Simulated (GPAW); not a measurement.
# AlN (P6_3mc): the N K absorption edge

Aim: the dependence of the N K near-edge features of AlN (P6_3mc) on volume.

Calculated with GPAW 26.7.0; X-ray absorption from dipole matrix elements to empty bands, plane-wave PAW PBE.

The database entry behind the starting cell differs from later determinations by our own check (inner coordinate u about 0.002 short), so it need not match the best structure at ambient conditions.

### 1. The structure

It takes space group P6_3mc (No. 186, hexagonal). Conventional cell: a = 3.113 Å, b = 3.113 Å, c = 4.981 Å, α = 90.00°, β = 90.00°, γ = 120.00°. Nearest to Al lie 4 N at 1.89 Å. N has 4 Al at 1.89 Å nearest. Farther neighbours and most contacts between anions are not listed.

Coordinates:

```
Al N
1.0
     3.11300    0.00000    0.00000
    -1.55650    2.69594    0.00000
     0.00000    0.00000    4.98100
Al N
2 2
Cartesian
  1.5565 0.8986 2.4905
  0.0000 1.7973 0.0000
  1.5565 0.8986 4.3833
  0.0000 1.7973 1.8928
```

### 2. The field without a hole

The ground state comes first: it tells whether the system has a gap, which decides how the excited electron is treated.

scf.py

```python
import numpy as np
from ase import Atoms
from ase.parallel import parprint, paropen
from gpaw import GPAW, PW, FermiDirac, Mixer, MixerDif, setup_paths
from gpaw.test import gen
setup_paths.insert(0, '.')
gen('N', name='nch1s', xcname='PBE', corehole=(1, 0, 0), write_xml=True)
from gpaw.mpi import world
world.barrier()

atoms = Atoms('Al2N2',
    cell=[[3.113, 0, 0],
     [-1.5565, 2.69593708, 0],
     [0, 0, 4.981]],
    scaled_positions=[[0.66666667, 0.33333333, 0.5],
     [0.33333333, 0.66666667, 0],
     [0.66666667, 0.33333333, 0.88],
     [0.33333333, 0.66666667, 0.38]],
    pbc=True)
atoms.calc = calc = GPAW(legacy_gpaw=True, mode=PW(500, force_complex_dtype=True), xc='PBE', setups={2: 'nch1s'},
    kpts={'size': (9, 9, 5), 'gamma': True}, occupations=FermiDirac(0.05),
    charge=0, mixer=Mixer(0.1, 5, 50), maxiter=150,
    convergence={'density': 0.0001, 'eigenstates': 1e-6}, txt='scf.txt')
energy = atoms.get_potential_energy() + calc.get_reference_energy()
ef = calc.get_fermi_level()
out = dict(energy=energy, fermi=ef, forces=atoms.get_forces().tolist())
parprint(f'all-electron energy {energy:.4f} eV, Fermi level {ef:.4f} eV')
ev = np.array([[calc.get_eigenvalues(k, s) for k in range(len(calc.get_ibz_k_points()))] for s in range(calc.get_number_of_spins())])
out['homo'], out['lumo'], out['counts'] = ev[ev < ef].max(), ev[ev > ef].min(), sorted(set((ev < ef).sum((0, 2)).tolist()))
out['filled'] = (ev[:, 0] < ef).sum(1).tolist()
import json
with paropen('out.json', 'w') as f:
    json.dump(out, f)
```

The run is started by

```console
> OMP_NUM_THREADS=1 mpirun -n 4 gpaw python scf.py
```

Numbers of over 12 decimals in the logs are rounded to 6 here.

What it wrote:

```text
Input parameters:
  convergence: {density: 0.0001,
                eigenstates: 1e-06}
  kpts: {gamma: True,
         size: (9, 9, 5)}
  maxiter: 150
  mixer: {backend: pulay,
          beta: 0.1,
          method: separate,
          nmaxold: 5,
          weight: 50}
  mode: {ecut: 500.0,
         force_complex_dtype: True,
         name: pw}
  occupations: {fixmagmom: False,
                name: fermi-dirac,
                width: 0.05}
  setups: {2: nch1s}
  xc: PBE

Initialize ...

[... PAW data sets ...]

Reference energy: -16170.289631  # eV

Spin-paired calculation

[... convergence settings ...]
Symmetries present (total): 4
  [... symmetry matrices ...]

405 k-points: 9 x 9 x 5 Monkhorst-Pack grid
73 k-points in the irreducible part of the Brillouin zone
       k-points in crystal coordinates                weights
   0:     0.00000000    0.00000000    0.00000000          1/405
   1:     0.00000000    0.00000000    0.20000000          2/405
   2:     0.00000000    0.00000000    0.40000000          2/405
   3:     0.11111111    0.00000000   -0.40000000          6/405
   4:     0.11111111    0.00000000   -0.20000000          6/405
   5:     0.11111111    0.00000000    0.00000000          6/405
   6:     0.11111111    0.00000000    0.20000000          6/405
   7:     0.11111111    0.00000000    0.40000000          6/405
   8:     0.11111111    0.11111111    0.00000000          6/405
   9:     0.11111111    0.11111111    0.20000000          8/405
          ...
  72:     0.44444444    0.44444444    0.40000000          4/405

Wave functions: Plane wave expansion
  Cutoff energy: 500.000 eV
  Number of coefficients (min, max): 1050, 1087
  Pulay-stress correction: 0.000000 eV/Ang^3 (de/decut=0.000000)
  Using FFTW library
  Wavefunction extrapolation:
    Improved wavefunction reuse through dual PAW basis

Occupation numbers: Fermi-Dirac:
  width: 0.0500  # eV

Eigensolver
   Davidson(niter=2)

Densities:
  Coarse grid: 18*18*27 grid
  Fine grid: 36*36*54 grid
  Total Charge: 0.000000

Density mixing:
  Method: separate
  Backend: pulay
  Linear mixing parameter: 0.1
  old densities: 5
  Width of damping distribution: 1.1
  Damping of long wavelength oscillations: 50

[... Hamiltonian set-up ...]
Number of atoms: 4
Number of atomic orbitals: 16
Number of bands in calculation: 14
Number of valence electrons: 16
Bands to converge: occupied

... initialized

Initializing position-dependent things.

Density initialized from atomic densities
Creating initial wave functions:
  14 bands from LCAO basis set

           N

           Al
        N

        Al

Atomic positions and initial magnetic moments

Positions:
   0 Al     1.556500    0.898646    2.490500    ( 0.0000,  0.0000,  0.0000)
   1 Al    -0.000000    1.797291    0.000000    ( 0.0000,  0.0000,  0.0000)
   2 N      1.556500    0.898646    4.383280    ( 0.0000,  0.0000,  0.0000)
   3 N     -0.000000    1.797291    1.892780    ( 0.0000,  0.0000,  0.0000)

Unit cell:
           periodic     x           y           z      points  spacing
  1. axis:    yes    3.113000    0.000000    0.000000    18     0.1498
  2. axis:    yes   -1.556500    2.695937    0.000000    18     0.1498
  3. axis:    yes    0.000000    0.000000    4.981000    27     0.1845

  Lengths:   3.113000   3.113000   4.981000
  Angles:   90.000000  90.000000 120.000000

Effective grid spacing dv^(1/3) = 0.1684

iter:   1   -32.154320
iter:   2   -30.403754   -1.31  -0.56
iter:   3   -28.488124   -0.75  -0.67
iter:   4   -28.555868   -1.45  -1.07
iter:   5   -28.522558   -2.28  -1.42
iter:   6   -28.518509   -3.61  -2.17
iter:   7   -28.518223c  -4.39  -2.48
iter:   8   -28.518107c  -4.83  -2.91
iter:   9   -28.518098c  -6.80c -3.69
iter:  10   -28.518092c  -6.80c -3.81
iter:  11   -28.518093c  -7.13c -4.02c

Converged after 11 iterations.

Dipole moment: (0.000035, -0.000104, 1.572067) |e|*Ang

Energy contributions relative to reference atoms: (reference = -16170.289631)

Kinetic:        +27.922789
Potential:      -22.246226
External:        +0.000000
XC:             -34.060409
Entropy (-ST):   -0.000000
Local:           -0.134246
SIC:             +0.000000
--------------------------
Free energy:    -28.518093
Extrapolated:   -28.518093

Showing only first 2 kpts
 Kpt  Band  Eigenvalues  Occupancy
  0     6      5.99614    2.00000
  0     7      6.16420    2.00000
  0     8     10.29979    0.00000
  0     9     12.78013    0.00000

  1     6      5.90612    2.00000
  1     7      5.93709    2.00000
  1     8     10.98395    0.00000
  1     9     12.87025    0.00000

Fermi level: 7.30350

Gap: 4.136 eV
Transition (v -> c):
  (s=0, k=0, n=7, [0.00, 0.00, 0.00]) -> (s=0, k=0, n=8, [0.00, 0.00, 0.00])
No difference between direct/indirect transitions

Forces in eV/Ang:
  0 Al    0.00000    0.37162   -0.13381
  1 Al    0.00000   -0.37885   -0.13371
  2 N     0.00000    0.01167    0.14731
  3 N     0.00000   -0.00930    0.12449
Scalar-relativistic atomic PBE calculation for N (Nitrogen, Z=7)
Core hole in 1s state (1s occupation: 2.0)
300 radial gridpoints.
|------------------------------------------------|
|------------------------------------------------|
[... the atom generator's iteration count ...]

Energy contributions:
-------------------------
Kinetic:      +54.339986
XC:            -6.566540
Potential:   -102.225710
-------------------------
Total:        -54.452265

state      eigenvalue         ekin         rmax
-----------------------------------------------
1s^2.0 :   -14.137683    22.057244        0.148
2s^2.0 :    -0.682897     2.376541        1.013
2p^3.0 :    -0.260504     1.824138        0.974
-----------------------------------------------
(units: Bohr and Hartree)

Generating PAW setup
Kinetic energy of the core from tauc = 44.141722
Cutoffs:
rc(s)=1.140
rc(p)=1.000
rc(d)=1.090
rc(vbar)=1.120
rc(comp)=1.090
rc(nct)=1.140

Kinetic energy of the core states: 44.114489
Charge: 0.0
Core electrons: 2.0
Valence electrons: 5.0
Pseudo-core charge: 0.012446
Shape function alpha=8.417
Pseudo-electron charge 5.019651
state    eigenvalue         norm
--------------------------------
2s(2) :    -0.682897     1.073459
*s    :     0.317103
2p(3) :    -0.260504     0.953429
*p    :     0.739496
*d    :     0.000000
--------------------------------

Diagonalizing with gridspacing h=0.050

state   all-electron     PAW
-------------------------------
2s:      -0.682897    -0.683965
2p:      -0.260504    -0.262602
*d:                    0.047814
*f:                    0.075943
-------------------------------
all-electron energy -16198.8077 eV, Fermi level 7.3035 eV
```

Run time: 6.6 s. Hardware: 4 MPI ranks of AMD EPYC 9R14 (Zen 4), shared host; peak memory 0.18 GiB; 24 s of CPU time.

The mesh shows a gap of 4.14 eV, so the hole is first treated in a charged cell, without the excited electron.

### 3. Supercell without a hole, the energy reference

The photon energy needs a difference of total energies, so the cell and mesh of the coming hole run are first run without a hole.

scf.py: that of step 2 with these lines changed.

```diff
@@ -10,13 +10,25 @@
 
-atoms = Atoms('Al2N2',
-    cell=[[3.113, 0, 0],
-     [-1.5565, 2.69593708, 0],
-     [0, 0, 4.981]],
-    scaled_positions=[[0.66666667, 0.33333333, 0.5],
-     [0.33333333, 0.66666667, 0],
-     [0.66666667, 0.33333333, 0.88],
-     [0.33333333, 0.66666667, 0.38]],
+atoms = Atoms('Al8N8',
+    cell=[[-1.5565, -2.69593708, -4.981],
+     [1.5565, 2.69593708, -4.981],
+     [6.226, 0, 0]],
+    scaled_positions=[[0.58333333, 0.91666667, 0.16666667],
+     [0.08333333, 0.41666667, 0.16666667],
+     [0.58333333, 0.91666667, 0.66666667],
+     [0.08333333, 0.41666667, 0.66666667],
+     [0.66666667, 0.33333333, 0.83333333],
+     [0.16666667, 0.83333333, 0.83333333],
+     [0.66666667, 0.33333333, 0.33333333],
+     [0.16666667, 0.83333333, 0.33333333],
+     [0.39333333, 0.72666667, 0.16666667],
+     [0.89333333, 0.22666667, 0.16666667],
+     [0.39333333, 0.72666667, 0.66666667],
+     [0.89333333, 0.22666667, 0.66666667],
+     [0.47666667, 0.14333333, 0.83333333],
+     [0.97666667, 0.64333333, 0.83333333],
+     [0.47666667, 0.14333333, 0.33333333],
+     [0.97666667, 0.64333333, 0.33333333]],
     pbc=True)
-atoms.calc = calc = GPAW(legacy_gpaw=True, mode=PW(500, force_complex_dtype=True), xc='PBE', setups={2: 'nch1s'},
-    kpts={'size': (9, 9, 5), 'gamma': True}, occupations=FermiDirac(0.05),
+atoms.calc = calc = GPAW(legacy_gpaw=True, mode=PW(500, force_complex_dtype=True), xc='PBE', setups={8: 'nch1s'},
+    kpts={'size': (4, 4, 4), 'gamma': True}, occupations=FermiDirac(0.02),
     charge=0, mixer=Mixer(0.1, 5, 50), maxiter=150,
```

What it wrote:

```text
Input parameters:
  convergence: {density: 0.0001,
                eigenstates: 1e-06}
  kpts: {gamma: True,
         size: (4, 4, 4)}
  maxiter: 150
  mixer: {backend: pulay,
          beta: 0.1,
          method: separate,
          nmaxold: 5,
          weight: 50}
  mode: {ecut: 500.0,
         force_complex_dtype: True,
         name: pw}
  occupations: {fixmagmom: False,
                name: fermi-dirac,
[...]
--------------------------------
2s(2) :    -0.682897     1.073459
*s    :     0.317103
2p(3) :    -0.260504     0.953429
*p    :     0.739496
*d    :     0.000000
--------------------------------

Diagonalizing with gridspacing h=0.050

state   all-electron     PAW
-------------------------------
2s:      -0.682897    -0.683965
2p:      -0.260504    -0.262602
*d:                    0.047814
*f:                    0.075943
-------------------------------
all-electron energy -64795.2347 eV, Fermi level 6.9433 eV
[key lines of the parts left out:]
Converged after 13 iterations.
Dipole moment: (2.765002, 4.789184, -13.236583) |e|*Ang
Free energy:   -114.076447
Fermi level: 6.94332
```

Elapsed: 25 s, on 4 MPI ranks; peak memory 0.31 GiB; 96 s of CPU time.

Reference energy: -64795.235 eV with the cores included.

[end of part 1 of 4]

[Banner, clock and machine lines of the logs are left out without a mark of their own.]

[Logs are printed without paths, hosts, clocks, repeated set-up lines and the standing remarks that a program may print on its own settings, such as how far it seeks lower states.]

[Hosts, paths, dates, database ids (printed as entryN), source tags and the programs' standing remarks are cut or masked in the printed files.]

[Lists of maxima count a maximum above −3 eV only where it reaches 4 % of the highest in the window and stands out from its surroundings by 2 % of it (1.5 % where it reaches 55 %); shoulders and weaker maxima are passed over, and of the rest the first, up to two pre-edge ones and the few strongest are named.]
